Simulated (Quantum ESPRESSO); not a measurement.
# 1T-NiI2, 1 layer: vacuum convergence, part 2 of 3

Wanted: the cheapest sound input for 1T-NiI2, 1 layer, from a series that sets result against time.

Quantum ESPRESSO 7.5; plane-wave DFT, PBE, GBRV ultrasoft pseudopotentials.

So far. Step 2 (SCF with pw.x: 24 Å of vacuum): The run needed 16 iterations to bring the estimated error under 1e-07 Ry; the largest force on any atom, held or free, is 2.72 eV/Å, so this geometry is far from relaxed and its levels are not those of the real material. The cell keeps a moment of 2.0 μB. Step 3 (Potential by pp.x): Inside the slab this potential holds the local part of the pseudopotentials, which can be repulsive at the nuclei; only its value in the vacuum has a meaning of its own.

### Step 4. SCF with pw.x: 18 Å of vacuum

File c2.in:

```
&control
  prefix = 'c2'
  outdir = './out'
  pseudo_dir = './pseudo'
  calculation = 'scf'
  tprnfor = .true.
/
&system
  ibrav = 0
  nat = 3
  ntyp = 2
  ecutwfc = 40
  ecutrho = 200
  occupations = 'smearing'
  smearing = 'fd'
  degauss = 0.004
  nspin = 2
  starting_magnetization(2) = 0.33
/
&electrons
  conv_thr = 1e-07
  mixing_beta = 0.4
  electron_maxstep = 120
  mixing_mode = 'local-TF'
/
ATOMIC_SPECIES
  I   126.9045  i_pbe_v1.uspp.F.UPF
  Ni  58.6934  ni_pbe_v1.4.uspp.F.UPF
CELL_PARAMETERS angstrom
  3.97000000000000 0.00000000000000 0.00000000000000
  -1.98500000000000 3.43812085302422 0.00000000000000
  0.00000000000000 0.00000000000000 20.40342311436556
ATOMIC_POSITIONS crystal
  I   0.666666666667 0.333333333333 0.441102453718
  Ni  0.000000000000 0.000000000000 0.500000000000
  I   0.333333333333 0.666666666667 0.558897546282
K_POINTS automatic
  6 6 1 0 0 0
```

On the command line:

```
OMP_NUM_THREADS=1 mpirun -n 4 pw.x -nk 2 -in c2.in > c2.out
```

The program printed:

```text
[banner, memory and clock lines left out]
Program PWSCF v.7.5 starts
[...]
Message from routine setup:
[...]
number of electrons       =        32.00
     number of Kohn-Sham states=           20
     kinetic-energy cutoff     =      40.0000  Ry
     charge density cutoff     =     200.0000  Ry
[...]
number of k points=     7  Fermi-Dirac smearing, width (Ry)=  0.0040
[...]
Dense  grid:    89729 G-vectors     FFT dimensions: (  36,  36, 180)
[...]
negative rho (up, down):  8.906E-04 4.306E-04
     Starting wfcs are   21 randomized atomic wfcs
[...]
negative rho (up, down):  3.706E-02 7.072E-03
[...]
estimated scf accuracy    <      40.99235895 Ry
     total magnetization       =     1.34 Bohr mag/cell
     absolute magnetization    =     1.95 Bohr mag/cell
[...]
negative rho (up, down):  2.564E-02 7.070E-03
[...]
estimated scf accuracy    <       1.31169687 Ry
     total magnetization       =     1.80 Bohr mag/cell
     absolute magnetization    =     1.87 Bohr mag/cell
[...]
negative rho (up, down):  1.096E-02 6.759E-03
[...]
estimated scf accuracy    <       0.25042457 Ry
     total magnetization       =     1.99 Bohr mag/cell
     absolute magnetization    =     2.08 Bohr mag/cell
[...]
negative rho (up, down):  2.340E-03 5.020E-03
[...]
estimated scf accuracy    <       0.03873275 Ry
     total magnetization       =     1.98 Bohr mag/cell
     absolute magnetization    =     2.08 Bohr mag/cell
[...]
negative rho (up, down):  5.258E-04 1.080E-03
[...]
estimated scf accuracy    <       0.00450106 Ry
     total magnetization       =     1.93 Bohr mag/cell
     absolute magnetization    =     2.03 Bohr mag/cell
[...]
negative rho (up, down):  1.449E-04 3.671E-04
[...]
estimated scf accuracy    <       0.00114854 Ry
     total magnetization       =     1.95 Bohr mag/cell
     absolute magnetization    =     2.04 Bohr mag/cell
[...]
negative rho (up, down):  4.812E-07 9.349E-05
[...]
estimated scf accuracy    <       0.00072381 Ry
     total magnetization       =     1.96 Bohr mag/cell
     absolute magnetization    =     2.05 Bohr mag/cell
[...]
negative rho (up, down):  1.602E-07 6.233E-05
[...]
estimated scf accuracy    <       0.00020618 Ry
     total magnetization       =     1.96 Bohr mag/cell
     absolute magnetization    =     2.06 Bohr mag/cell
[...]
negative rho (up, down):  5.632E-04 7.925E-04
[...]
estimated scf accuracy    <       0.00017206 Ry
     total magnetization       =     1.96 Bohr mag/cell
     absolute magnetization    =     2.05 Bohr mag/cell
[...]
negative rho (up, down):  5.334E-04 1.034E-03
[...]
estimated scf accuracy    <       0.00011019 Ry
     total magnetization       =     1.96 Bohr mag/cell
     absolute magnetization    =     2.05 Bohr mag/cell
[...]
negative rho (up, down):  4.309E-04 1.127E-03
[...]
estimated scf accuracy    <       0.00004966 Ry
     total magnetization       =     1.96 Bohr mag/cell
     absolute magnetization    =     2.05 Bohr mag/cell
[...]
negative rho (up, down):  3.059E-04 1.053E-03
[...]
estimated scf accuracy    <       0.00000570 Ry
     total magnetization       =     1.96 Bohr mag/cell
     absolute magnetization    =     2.05 Bohr mag/cell
[...]
negative rho (up, down):  2.875E-04 1.052E-03
[...]
estimated scf accuracy    <       0.00000907 Ry
     total magnetization       =     1.96 Bohr mag/cell
     absolute magnetization    =     2.05 Bohr mag/cell
[...]
negative rho (up, down):  2.760E-04 1.055E-03
[...]
estimated scf accuracy    <       0.00000043 Ry
     total magnetization       =     1.96 Bohr mag/cell
     absolute magnetization    =     2.05 Bohr mag/cell
[...]
negative rho (up, down):  2.747E-04 1.056E-03
[...]
estimated scf accuracy    <       0.00000015 Ry
     total magnetization       =     1.96 Bohr mag/cell
     absolute magnetization    =     2.05 Bohr mag/cell
[...]
negative rho (up, down):  2.731E-04 1.054E-03
[...]
the Fermi energy is    -1.1732 ev
!    total energy              =    -474.54794974 Ry
     estimated scf accuracy    <          4.0E-09 Ry
     smearing contrib. (-TS)   =      -0.00060703 Ry
     internal energy E=F+TS    =    -474.54734271 Ry
[...]
one-electron contribution =   -1493.36102020 Ry
     hartree contribution      =     748.87456377 Ry
     xc contribution           =    -132.63033157 Ry
     ewald contribution        =     402.56944528 Ry
     total magnetization       =     1.96 Bohr mag/cell
     absolute magnetization    =     2.05 Bohr mag/cell
     convergence has been achieved in  16 iterations
     negative rho (up, down):  2.731E-04 1.054E-03
[...]
Total force =     0.149946     Total SCF correction =     0.000005
[...]
```

It took 40 s on 4 MPI ranks of AMD EPYC 7R43, shared host; peak memory 0.66 GiB; 2.6 min of CPU time.

Numbers from this step:

* energy at zero smearing: -6456.5496 eV
* Fermi energy: -1.173 eV

The program's own clock; routines nest. Time by routine:

```tsv
routine	wall time (s)	calls
PWSCF	38.96	1
electrons	35.75	1
c_bands	14.16	16
cegterg	12.29	112
h_psi	9.52	548
sum_band	9.39	16
fftw	8.85	13932
vloc_psi	8.23	548
newd	5.42	17
mix_rho	4.25	16
v_of_rho	2.74	17
ffts	2.63	1911
init_run	1.95	1
fft	1.78	438
```

### Step 5. Electrostatic potential

File c2.pot.in:

```
&inputpp
  prefix = 'c2'
  outdir = './out'
  filplot = 'c2.pot.dat'
  plot_num = 11
/
```

On the command line:

```
OMP_NUM_THREADS=1 mpirun -n 4 pp.x -in c2.pot.in > c2.pot.out
```

Run time: 2.5 s. Hardware: 4 MPI ranks; peak memory 0.29 GiB.

Read from the output:

| Item | Value |
| --- | --- |
| potential in the middle of the vacuum, over the Fermi level | 4.810 eV |

Counted from each run's own zero (the Fermi level), the vacuum level differs from the first run's by -1 meV.

### Step 6. Ground state: 14 Å of vacuum

c4.in is the input of step 4 with these lines changed:

```diff
@@ -1,3 +1,3 @@
 &control
-  prefix = 'c2'
+  prefix = 'c4'
   outdir = './out'
@@ -31,7 +31,7 @@
   -1.98500000000000 3.43812085302422 0.00000000000000
-  0.00000000000000 0.00000000000000 20.40342311436556
+  0.00000000000000 0.00000000000000 16.40342311436556
 ATOMIC_POSITIONS crystal
-  I   0.666666666667 0.333333333333 0.441102453718
+  I   0.666666666667 0.333333333333 0.426740196311
   Ni  0.000000000000 0.000000000000 0.500000000000
-  I   0.333333333333 0.666666666667 0.558897546282
+  I   0.333333333333 0.666666666667 0.573259803689
 K_POINTS automatic
```

On the command line:

```
OMP_NUM_THREADS=1 mpirun -n 4 pw.x -nk 2 -in c4.in > c4.out
```

The program printed:

```text
[banner, memory and clock lines left out]
Program PWSCF v.7.5 starts
[...]
Message from routine setup:
[...]
number of electrons       =        32.00
     number of Kohn-Sham states=           20
     kinetic-energy cutoff     =      40.0000  Ry
     charge density cutoff     =     200.0000  Ry
[...]
number of k points=     7  Fermi-Dirac smearing, width (Ry)=  0.0040
[...]
Dense  grid:    72103 G-vectors     FFT dimensions: (  36,  36, 144)
[...]
negative rho (up, down):  6.295E-04 2.949E-04
     Starting wfcs are   21 randomized atomic wfcs
[...]
negative rho (up, down):  3.047E-02 1.168E-02
[...]
estimated scf accuracy    <      40.72993988 Ry
     total magnetization       =     1.39 Bohr mag/cell
     absolute magnetization    =     1.97 Bohr mag/cell
[...]
negative rho (up, down):  2.090E-02 9.932E-03
[...]
estimated scf accuracy    <       1.30415720 Ry
     total magnetization       =     1.81 Bohr mag/cell
     absolute magnetization    =     1.88 Bohr mag/cell
[...]
negative rho (up, down):  9.044E-03 6.767E-03
[...]
estimated scf accuracy    <       0.24802161 Ry
     total magnetization       =     1.99 Bohr mag/cell
     absolute magnetization    =     2.08 Bohr mag/cell
[...]
negative rho (up, down):  1.470E-03 3.039E-03
[...]
estimated scf accuracy    <       0.03980305 Ry
     total magnetization       =     1.98 Bohr mag/cell
     absolute magnetization    =     2.08 Bohr mag/cell
[...]
negative rho (up, down):  4.987E-07 1.729E-04
[...]
estimated scf accuracy    <       0.00512366 Ry
     total magnetization       =     1.92 Bohr mag/cell
     absolute magnetization    =     2.03 Bohr mag/cell
[...]
negative rho (up, down):  2.557E-08 1.971E-05
[...]
estimated scf accuracy    <       0.00130767 Ry
     total magnetization       =     1.95 Bohr mag/cell
     absolute magnetization    =     2.04 Bohr mag/cell
[...]
negative rho (up, down):  6.548E-07 4.126E-05
[...]
estimated scf accuracy    <       0.00091459 Ry
     total magnetization       =     1.96 Bohr mag/cell
     absolute magnetization    =     2.05 Bohr mag/cell
[...]
negative rho (up, down):  7.979E-08 2.848E-05
[...]
estimated scf accuracy    <       0.00022258 Ry
     total magnetization       =     1.96 Bohr mag/cell
     absolute magnetization    =     2.06 Bohr mag/cell
[...]
negative rho (up, down):  8.547E-05 3.155E-04
[...]
estimated scf accuracy    <       0.00015108 Ry
     total magnetization       =     1.96 Bohr mag/cell
     absolute magnetization    =     2.05 Bohr mag/cell
[...]
negative rho (up, down):  6.056E-05 4.591E-04
[...]
estimated scf accuracy    <       0.00005944 Ry
     total magnetization       =     1.96 Bohr mag/cell
     absolute magnetization    =     2.05 Bohr mag/cell
[...]
negative rho (up, down):  7.732E-05 6.143E-04
[...]
estimated scf accuracy    <       0.00001369 Ry
     total magnetization       =     1.96 Bohr mag/cell
     absolute magnetization    =     2.05 Bohr mag/cell
[...]
negative rho (up, down):  1.437E-04 6.927E-04
[...]
estimated scf accuracy    <       0.00000172 Ry
     total magnetization       =     1.96 Bohr mag/cell
     absolute magnetization    =     2.05 Bohr mag/cell
[...]
negative rho (up, down):  1.719E-04 7.231E-04
[...]
estimated scf accuracy    <       0.00000184 Ry
     total magnetization       =     1.96 Bohr mag/cell
     absolute magnetization    =     2.05 Bohr mag/cell
[...]
negative rho (up, down):  1.763E-04 7.328E-04
[...]
the Fermi energy is    -0.2865 ev
!    total energy              =    -474.54793308 Ry
     estimated scf accuracy    <       0.00000005 Ry
     smearing contrib. (-TS)   =      -0.00060753 Ry
     internal energy E=F+TS    =    -474.54732555 Ry
[...]
one-electron contribution =   -1170.39585845 Ry
     hartree contribution      =     588.43726006 Ry
     xc contribution           =    -132.63064879 Ry
     ewald contribution        =     240.04192162 Ry
     total magnetization       =     1.96 Bohr mag/cell
     absolute magnetization    =     2.05 Bohr mag/cell
     convergence has been achieved in  14 iterations
     negative rho (up, down):  1.763E-04 7.328E-04
[...]
Total force =     0.149916     Total SCF correction =     0.000118
[...]
```

It took 23 s on 4 MPI ranks; peak memory 0.54 GiB; 92 s of CPU time.

This step gave:

| Property | Result |
| --- | --- |
| free energy | -6456.5535 eV |
| energy at zero smearing | -6456.5494 eV |
| Fermi energy | -0.2865 eV |

The program's own clock; routines nest. Time by routine:

```tsv
routine	wall time (s)	calls
PWSCF	22.36	1
electrons	20.22	1
c_bands	8.19	14
cegterg	6.54	98
sum_band	5.13	14
h_psi	5.02	484
fftw	4.45	12428
vloc_psi	4.31	484
newd	3.42	15
mix_rho	2.33	14
init_run	1.44	1
v_of_rho	1.38	15
ffts	1.37	1657
fft	0.93	388
```

### Step 7. Electrostatic potential

File c4.pot.in:

```
&inputpp
  prefix = 'c4'
  outdir = './out'
  filplot = 'c4.pot.dat'
  plot_num = 11
/
```

On the command line:

```
OMP_NUM_THREADS=1 mpirun -n 4 pp.x -in c4.pot.in > c4.pot.out
```

Elapsed: 2.6 s, on 4 MPI ranks; peak memory 0.23 GiB.

Counted from each run's own zero (the Fermi level), the vacuum level differs from the first run's by -1 meV.

### Step 8. Self-consistent run: 12 Å of vacuum

c6.in is the input of step 6 with these lines changed:

```diff
@@ -1,3 +1,3 @@
 &control
-  prefix = 'c4'
+  prefix = 'c6'
   outdir = './out'
@@ -31,7 +31,7 @@
   -1.98500000000000 3.43812085302422 0.00000000000000
-  0.00000000000000 0.00000000000000 16.40342311436556
+  0.00000000000000 0.00000000000000 14.40342311436556
 ATOMIC_POSITIONS crystal
-  I   0.666666666667 0.333333333333 0.426740196311
+  I   0.666666666667 0.333333333333 0.416567641758
   Ni  0.000000000000 0.000000000000 0.500000000000
-  I   0.333333333333 0.666666666667 0.573259803689
+  I   0.333333333333 0.666666666667 0.583432358242
 K_POINTS automatic
```

On the command line:

```
OMP_NUM_THREADS=1 mpirun -n 4 pw.x -nk 2 -in c6.in > c6.out
```

The program printed:

```text
[banner, memory and clock lines left out]
Program PWSCF v.7.5 starts
[...]
Message from routine setup:
[...]
number of electrons       =        32.00
     number of Kohn-Sham states=           20
     kinetic-energy cutoff     =      40.0000  Ry
     charge density cutoff     =     200.0000  Ry
[...]
number of k points=     7  Fermi-Dirac smearing, width (Ry)=  0.0040
[...]
Dense  grid:    63411 G-vectors     FFT dimensions: (  36,  36, 125)
[...]
negative rho (up, down):  4.603E-04 2.090E-04
     Starting wfcs are   21 randomized atomic wfcs
[...]
negative rho (up, down):  2.544E-02 4.011E-03
[...]
estimated scf accuracy    <      40.62895460 Ry
     total magnetization       =     1.44 Bohr mag/cell
     absolute magnetization    =     1.89 Bohr mag/cell
[...]
negative rho (up, down):  1.636E-02 3.151E-03
[...]
estimated scf accuracy    <       1.28359280 Ry
     total magnetization       =     1.81 Bohr mag/cell
     absolute magnetization    =     1.89 Bohr mag/cell
[...]
negative rho (up, down):  4.242E-03 1.505E-03
[...]
estimated scf accuracy    <       0.24664439 Ry
     total magnetization       =     1.99 Bohr mag/cell
     absolute magnetization    =     2.08 Bohr mag/cell
[...]
negative rho (up, down):  5.150E-07 6.300E-04
[...]
estimated scf accuracy    <       0.03932876 Ry
     total magnetization       =     1.98 Bohr mag/cell
     absolute magnetization    =     2.08 Bohr mag/cell
[...]
negative rho (up, down):  0.000E+00 5.344E-06
[...]
estimated scf accuracy    <       0.00536328 Ry
     total magnetization       =     1.92 Bohr mag/cell
     absolute magnetization    =     2.03 Bohr mag/cell
[...]
negative rho (up, down):  0.000E+00 4.811E-07
[...]
estimated scf accuracy    <       0.00133733 Ry
     total magnetization       =     1.95 Bohr mag/cell
     absolute magnetization    =     2.04 Bohr mag/cell
[...]
negative rho (up, down):  8.523E-07 3.141E-05
[...]
estimated scf accuracy    <       0.00098750 Ry
     total magnetization       =     1.96 Bohr mag/cell
     absolute magnetization    =     2.05 Bohr mag/cell
[...]
negative rho (up, down):  6.430E-08 2.122E-05
[...]
estimated scf accuracy    <       0.00021967 Ry
     total magnetization       =     1.97 Bohr mag/cell
     absolute magnetization    =     2.06 Bohr mag/cell
[...]
negative rho (up, down):  6.265E-05 2.854E-04
[...]
estimated scf accuracy    <       0.00012227 Ry
     total magnetization       =     1.96 Bohr mag/cell
     absolute magnetization    =     2.06 Bohr mag/cell
[...]
negative rho (up, down):  2.481E-05 3.803E-04
[...]
estimated scf accuracy    <       0.00002950 Ry
     total magnetization       =     1.96 Bohr mag/cell
     absolute magnetization    =     2.05 Bohr mag/cell
[...]
negative rho (up, down):  5.195E-05 4.761E-04
[...]
estimated scf accuracy    <       0.00000634 Ry
     total magnetization       =     1.96 Bohr mag/cell
     absolute magnetization    =     2.05 Bohr mag/cell
[...]
negative rho (up, down):  8.712E-05 5.214E-04
[...]
estimated scf accuracy    <       0.00000051 Ry
     total magnetization       =     1.96 Bohr mag/cell
     absolute magnetization    =     2.05 Bohr mag/cell
[...]
negative rho (up, down):  1.112E-04 5.487E-04
[...]
estimated scf accuracy    <       0.00000029 Ry
     total magnetization       =     1.96 Bohr mag/cell
     absolute magnetization    =     2.05 Bohr mag/cell
[...]
negative rho (up, down):  1.151E-04 5.576E-04
[...]
the Fermi energy is     0.3419 ev
!    total energy              =    -474.54793318 Ry
     estimated scf accuracy    <       0.00000006 Ry
     smearing contrib. (-TS)   =      -0.00060777 Ry
     internal energy E=F+TS    =    -474.54732541 Ry
[...]
one-electron contribution =   -1010.91622595 Ry
     hartree contribution      =     509.43688565 Ry
     xc contribution           =    -132.63075850 Ry
     ewald contribution        =     159.56277340 Ry
     total magnetization       =     1.96 Bohr mag/cell
     absolute magnetization    =     2.05 Bohr mag/cell
     convergence has been achieved in  14 iterations
     negative rho (up, down):  1.151E-04 5.576E-04
[...]
Total force =     0.149906     Total SCF correction =     0.000051
[...]
```

Run time: 25 s. Hardware: 4 MPI ranks; peak memory 0.51 GiB.

Read from the output:

- free energy: -6456.5536 eV
- Fermi energy: 0.3419 eV
- site moments: 0.2387, 1.119, 0.2387 μB

The program's own clock; routines nest. Time by routine:

```tsv
routine	wall time (s)	calls
PWSCF	24.47	1
electrons	22.04	1
c_bands	9.04	14
cegterg	8.12	98
h_psi	6.33	494
fftw	5.76	12466
sum_band	5.64	14
vloc_psi	5.48	494
newd	3.29	15
mix_rho	2.55	14
ffts	1.79	1655
v_of_rho	1.76	15
init_run	1.63	1
fft	0.96	388
```

### Step 9. Electrostatic potential

File c6.pot.in:

```
&inputpp
  prefix = 'c6'
  outdir = './out'
  filplot = 'c6.pot.dat'
  plot_num = 11
/
```

On the command line:

```
OMP_NUM_THREADS=1 mpirun -n 4 pp.x -in c6.pot.in > c6.pot.out
```

Wall time 2.2 s (4 MPI ranks); peak memory 0.27 GiB; 7.2 s of CPU time.

Counted from each run's own zero (the Fermi level), the vacuum level differs from the first run's by -1 meV.

(Continued in part 3 of 3.)

[Logs are printed without paths, hosts, clocks, repeated set-up lines and the standing remarks that a program may print on its own settings, such as how far it seeks lower states.]

[Hosts, paths, dates, database ids (printed as entryN), source tags and the programs' standing remarks are cut or masked in the printed files.]

[Maps of the electrostatic potential energy from the unnamed code leave out the sawtooth potential of an applied field or a dipole correction, so their vacuum need not be flat; planar profiles and work functions include it.]
